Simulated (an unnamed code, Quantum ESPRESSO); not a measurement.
# Li3SI (invented, antiperovskite type): band edges in two programs

Aim: do two plane-wave programs agree on the gap, masses and deformation potentials of Li3SI (invented, antiperovskite type)?

Method: DFT LDA, scalar-relativistic, plane waves, PseudoDojo norm-conserving pseudopotentials, in Quantum ESPRESSO 7.5 and the unnamed code.

## (1) The starting structure

It takes space group Pm-3m (No. 221, cubic). Conventional cell: a = 4.610 Å, b = 4.610 Å, c = 4.610 Å, α = 90.00°, β = 90.00°, γ = 90.00°. Nearest to I lie 12 Li at 3.26 Å. S has 6 Li at 2.31 Å nearest. Nearest to Li lie 2 S at 2.31 Å and 4 I at 3.26 Å and 8 Li at 3.26 Å. Farther neighbours and most contacts between anions are not listed.

## (2) Ground state, Quantum ESPRESSO

The self-consistent density of the unstrained cell, on which its band runs build.

File scf.in:

```
&CONTROL
  calculation = 'scf'
  prefix      = 'x'
  outdir      = './tmp'
  pseudo_dir  = './pseudo'
  tprnfor     = .true.
  tstress     = .true.
/
&SYSTEM
  ibrav       = 0
  nat         = 5
  ntyp        = 3
  ecutwfc     = 74.0
  occupations = 'fixed'
  nbnd        = 13
/
&ELECTRONS
  conv_thr         = 1.0d-12
  mixing_beta      = 0.7
  electron_maxstep = 100
/
ATOMIC_SPECIES
 I     126.9045  I.upf
 S      32.0600  S.upf
 Li      6.9400  Li.upf
CELL_PARAMETERS angstrom
     4.610377000    0.000000000    0.000000000
     0.000000000    4.610377000    0.000000000
     0.000000000    0.000000000    4.610377000
ATOMIC_POSITIONS crystal
 I      0.000000000   0.000000000   0.000000000
 S      0.500000000   0.500000000   0.500000000
 Li     0.500000000   0.500000000   0.000000000
 Li     0.500000000   0.000000000   0.500000000
 Li     0.000000000   0.500000000   0.500000000
K_POINTS automatic
 4 4 4 0 0 0
```

The run is started by

```sh
$ OMP_NUM_THREADS=1 mpirun -n 4 pw.x -nk 4 -in scf.in > scf.out
```

Output:

```text
Program PWSCF v.7.5

     This program is part of the open-source Quantum ESPRESSO suite
     for quantum simulation of materials; please cite
         "P. Giannozzi et al., J. Phys.:Condens. Matter 21 395502 (2009);
         "P. Giannozzi et al., J. Phys.:Condens. Matter 29 465901 (2017);
         "P. Giannozzi et al., J. Chem. Phys. 152 154105 (2020);
     in publications or presentations arising from this work. More details at

     Message from routine setup:
     using ibrav=0 with symmetry is DISCOURAGED, use correct ibrav instead

     G-vector sticks info
     --------------------
     sticks:   dense  smooth     PW     G-vecs:    dense   smooth      PW
     Sum        1789    1789    509                57051    57051    8733

     Using Slab Decomposition

     bravais-lattice index     =            0
     lattice parameter (alat)  =       8.7123  a.u.
     unit-cell volume          =     661.3113 (a.u.)^3
     number of atoms/cell      =            5
     number of atomic types    =            3
     number of electrons       =        22.00
     number of Kohn-Sham states=           13
     kinetic-energy cutoff     =      74.0000  Ry
     charge density cutoff     =     296.0000  Ry
     scf convergence threshold =      1.0E-12
     mixing beta               =       0.7000
     number of iterations used =            8  plain     mixing
     Exchange-correlation= SLA  PW   NOGX NOGC
                           (   1   4   0   0   0   0   0)

     celldm(1)=   8.712350  celldm(2)=   0.000000  celldm(3)=   0.000000
     celldm(4)=   0.000000  celldm(5)=   0.000000  celldm(6)=   0.000000

     crystal axes: (cart. coord. in units of alat)
               a(1) = (   1.000000   0.000000   0.000000 )
               a(2) = (   0.000000   1.000000   0.000000 )
               a(3) = (   0.000000   0.000000   1.000000 )

     reciprocal axes: (cart. coord. in units 2 pi/alat)
               b(1) = (  1.000000  0.000000  0.000000 )
               b(2) = (  0.000000  1.000000  0.000000 )
               b(3) = (  0.000000  0.000000  1.000000 )

     PseudoPot. # 1 for I  read from file:
     ./pseudo/I.upf
     Pseudo is Norm-conserving + core correction, Zval =  7.0
     Using radial grid of 1182 points,  6 beta functions with:
                l(1) =   0
                l(2) =   0
                l(3) =   1
                l(4) =   1
                l(5) =   2
                l(6) =   2

     PseudoPot. # 2 for S  read from file:
     ./pseudo/S.upf
     Pseudo is Norm-conserving + core correction, Zval =  6.0
     Using radial grid of 1132 points,  6 beta functions with:
                l(1) =   0
                l(2) =   0
                l(3) =   1
                l(4) =   1
                l(5) =   2
                l(6) =   2

     PseudoPot. # 3 for Li read from file:
     ./pseudo/Li.upf
     Pseudo is Norm-conserving, Zval =  3.0
     Using radial grid of 1944 points,  4 beta functions with:
                l(1) =   0
                l(2) =   0
                l(3) =   1
                l(4) =   1

     atomic species   valence    mass     pseudopotential
     I                 7.00   126.90450     I ( 1.00)
     S                 6.00    32.06000     S ( 1.00)
     Li                3.00     6.94000     Li( 1.00)

     48 Sym. Ops., with inversion, found

   Cartesian axes

     site n.     atom                  positions (alat units)
         1        I      tau(   1) = (   0.0000000   0.0000000   0.0000000  )
         2        S      tau(   2) = (   0.5000000   0.5000000   0.5000000  )
         3        Li     tau(   3) = (   0.5000000   0.5000000   0.0000000  )
         4        Li     tau(   4) = (   0.5000000   0.0000000   0.5000000  )
         5        Li     tau(   5) = (   0.0000000   0.5000000   0.5000000  )

     number of k points=    10
                       cart. coord. in units 2pi/alat
        k(    1) = (   0.0000000   0.0000000   0.0000000), wk =   0.0312500
        k(    2) = (   0.0000000   0.0000000   0.2500000), wk =   0.1875000
        k(    3) = (   0.0000000   0.0000000  -0.5000000), wk =   0.0937500
        k(    4) = (   0.0000000   0.2500000   0.2500000), wk =   0.3750000
        k(    5) = (   0.0000000   0.2500000  -0.5000000), wk =   0.3750000
        k(    6) = (   0.0000000  -0.5000000  -0.5000000), wk =   0.0937500
        k(    7) = (   0.2500000   0.2500000   0.2500000), wk =   0.2500000
        k(    8) = (   0.2500000   0.2500000  -0.5000000), wk =   0.3750000
        k(    9) = (   0.2500000  -0.5000000  -0.5000000), wk =   0.1875000
        k(   10) = (  -0.5000000  -0.5000000  -0.5000000), wk =   0.0312500

     Dense  grid:    57051 G-vectors     FFT dimensions: (  48,  48,  48)

     Initial potential from superposition of free atoms

     starting charge      21.9859, renormalised to      22.0000
     Starting wfcs are   14 randomized atomic wfcs

     per-process dynamical memory:    38.2 Mb

     Self-consistent Calculation

     iteration #  1     ecut=    74.00 Ry     beta= 0.70
     Davidson diagonalization with overlap
     ethr =  1.00E-02,  avg # of iterations =  4.1

     total energy              =     -91.20144518 Ry
     estimated scf accuracy    <       0.25776705 Ry

     iteration #  2     ecut=    74.00 Ry     beta= 0.70
     Davidson diagonalization with overlap
     ethr =  1.17E-03,  avg # of iterations =  2.8

     total energy              =     -91.28090830 Ry
     estimated scf accuracy    <       0.14403285 Ry

     iteration #  3     ecut=    74.00 Ry     beta= 0.70
     Davidson diagonalization with overlap
     ethr =  6.55E-04,  avg # of iterations =  2.4

     total energy              =     -91.30988678 Ry
     estimated scf accuracy    <       0.00111008 Ry

     iteration #  4     ecut=    74.00 Ry     beta= 0.70
     Davidson diagonalization with overlap
     ethr =  5.05E-06,  avg # of iterations =  8.7

     total energy              =     -91.31017641 Ry
     estimated scf accuracy    <       0.00015636 Ry

     iteration #  5     ecut=    74.00 Ry     beta= 0.70
     Davidson diagonalization with overlap
     ethr =  7.11E-07,  avg # of iterations =  3.0

     total energy              =     -91.31018819 Ry
     estimated scf accuracy    <       0.00001128 Ry

     iteration #  6     ecut=    74.00 Ry     beta= 0.70
     Davidson diagonalization with overlap
     ethr =  5.13E-08,  avg # of iterations =  3.0

     total energy              =     -91.31019353 Ry
     estimated scf accuracy    <       0.00000453 Ry

     iteration #  7     ecut=    74.00 Ry     beta= 0.70
     Davidson diagonalization with overlap
     ethr =  2.06E-08,  avg # of iterations =  2.0

     total energy              =     -91.31019426 Ry
     estimated scf accuracy    <       0.00000006 Ry

     iteration #  8     ecut=    74.00 Ry     beta= 0.70
     Davidson diagonalization with overlap
     ethr =  2.60E-10,  avg # of iterations =  3.8

     total energy              =     -91.31019429 Ry
     estimated scf accuracy    <          3.3E-10 Ry

     iteration #  9     ecut=    74.00 Ry     beta= 0.70
     Davidson diagonalization with overlap
     ethr =  1.50E-12,  avg # of iterations =  4.4

     total energy              =     -91.31019429 Ry
     estimated scf accuracy    <          8.5E-10 Ry

     iteration # 10     ecut=    74.00 Ry     beta= 0.70
     Davidson diagonalization with overlap
     ethr =  1.50E-12,  avg # of iterations =  2.1

     total energy              =     -91.31019429 Ry
     estimated scf accuracy    <          6.9E-12 Ry

     iteration # 11     ecut=    74.00 Ry     beta= 0.70
     Davidson diagonalization with overlap
     ethr =  1.00E-13,  avg # of iterations =  2.2

     End of self-consistent calculation

          k = 0.0000 0.0000 0.0000 (  7123 PWs)   bands (ev):

   -40.9529 -40.9410 -40.9410  -9.2141  -7.6366   0.2499   0.2499   0.2499
     2.4031   2.4031   2.4031   6.4800   7.2212

          k = 0.0000 0.0000 0.2500 (  7104 PWs)   bands (ev):

   -40.9513 -40.9424 -40.9409  -9.1126  -7.7628   0.2721   0.5292   0.5292
     1.6823   2.0755   2.0755   7.2791   7.4030

          k = 0.0000 0.0000-0.5000 (  7160 PWs)   bands (ev):

   -40.9489 -40.9448 -40.9409  -8.9887  -7.9108   0.3334   1.1155   1.1500
     1.1500   1.3935   1.3935   7.3454   8.4723

          k = 0.0000 0.2500 0.2500 (  7119 PWs)   bands (ev):

   -40.9500 -40.9428 -40.9418  -9.0308  -7.8354  -0.1667   0.6776   0.7709
     1.2887   1.9183   2.4848   6.9062   8.4924

          k = 0.0000 0.2500-0.5000 (  7104 PWs)   bands (ev):

   -40.9477 -40.9448 -40.9420  -8.9366  -7.9201  -0.2389   0.0277   1.2443
     1.5169   2.0206   2.2339   6.7420   8.3695

          k = 0.0000-0.5000-0.5000 (  7120 PWs)   bands (ev):

   -40.9449 -40.9448 -40.9448  -8.8825  -7.9293  -0.5350  -0.5350   1.3461
     1.6531   2.6649   2.6649   5.8925   7.6131

          k = 0.2500 0.2500 0.2500 (  7127 PWs)   bands (ev):

   -40.9488 -40.9428 -40.9428  -8.9612  -7.8815   0.1181   0.1181   0.3728
     1.9276   1.9973   1.9973   7.6812   8.3198

          k = 0.2500 0.2500-0.5000 (  7100 PWs)   bands (ev):

   -40.9468 -40.9448 -40.9428  -8.8843  -7.9341  -0.2495   0.0720   0.7074
     1.2144   2.1128   2.3859   7.1796   7.7257

          k = 0.2500-0.5000-0.5000 (  7128 PWs)   bands (ev):

   -40.9448 -40.9447 -40.9447  -8.8301  -7.9481  -0.2683  -0.2683   0.7957
     1.3083   2.0360   2.0360   7.5860   8.3460

          k =-0.5000-0.5000-0.5000 (  7088 PWs)   bands (ev):

   -40.9447 -40.9447 -40.9447  -8.7758  -7.9667   0.1903   0.1903   0.1903
     1.2743   1.2743   1.2743   9.4436   9.4436

     highest occupied, lowest unoccupied level (ev):     2.6649    5.8925

!    total energy              =     -91.31019429 Ry
     estimated scf accuracy    <          9.6E-13 Ry

     The total energy is the sum of the following terms:
     one-electron contribution =     -25.39760364 Ry
     hartree contribution      =      15.55350962 Ry
     xc contribution           =     -24.03561231 Ry
     ewald contribution        =     -57.43048796 Ry

     convergence has been achieved in  11 iterations

     Forces acting on atoms (cartesian axes, Ry/au):

     atom    1 type  1   force =     0.00000000    0.00000000    0.00000000
     atom    2 type  2   force =     0.00000000    0.00000000    0.00000000
     atom    3 type  3   force =     0.00000000    0.00000000    0.00000000
     atom    4 type  3   force =     0.00000000    0.00000000    0.00000000
     atom    5 type  3   force =     0.00000000    0.00000000    0.00000000

     Total force =     0.000000     Total SCF correction =     0.000000

     Computing stress (Cartesian axis) and pressure

          total   stress  (Ry/bohr**3)                   (kbar)     P=       -0.10
  -0.00000066   0.00000000   0.00000000           -0.10        0.00        0.00
   0.00000000  -0.00000066   0.00000000            0.00       -0.10        0.00
   0.00000000   0.00000000  -0.00000066            0.00        0.00       -0.10

     Writing all to output data dir ./tmp/x.save/ :
     XML data file, charge density, pseudopotentials, collected wavefunctions

   JOB DONE.
```

Run time: 4.9 s. Hardware: 4 MPI ranks of Arm Neoverse V2, shared host; peak memory 0.1 GiB.

A gap read on the k-mesh alone can miss the band edges.

This step gave:

```
free energy                  : -1242.3385 eV
energy per atom              : -248.4677 eV
volume per atom              : 19.60 Å³
pressure                     : -0.01 GPa
gap on the ground-state mesh : 3.228 eV
```

At this level the gap is 3.23 eV on the k-mesh of the self-consistent run, which can miss the band edges.

[end of part 1 of 6]

[Launcher and loader lines and one remark on files are left out of these logs.]

[Logs are printed without paths, hosts, clocks, repeated set-up lines and the standing remarks that a program may print on its own settings, such as how far it seeks lower states.]

[Hosts, paths, dates, database ids (printed as entryN), source tags and the programs' standing remarks are cut or masked in the printed files.]
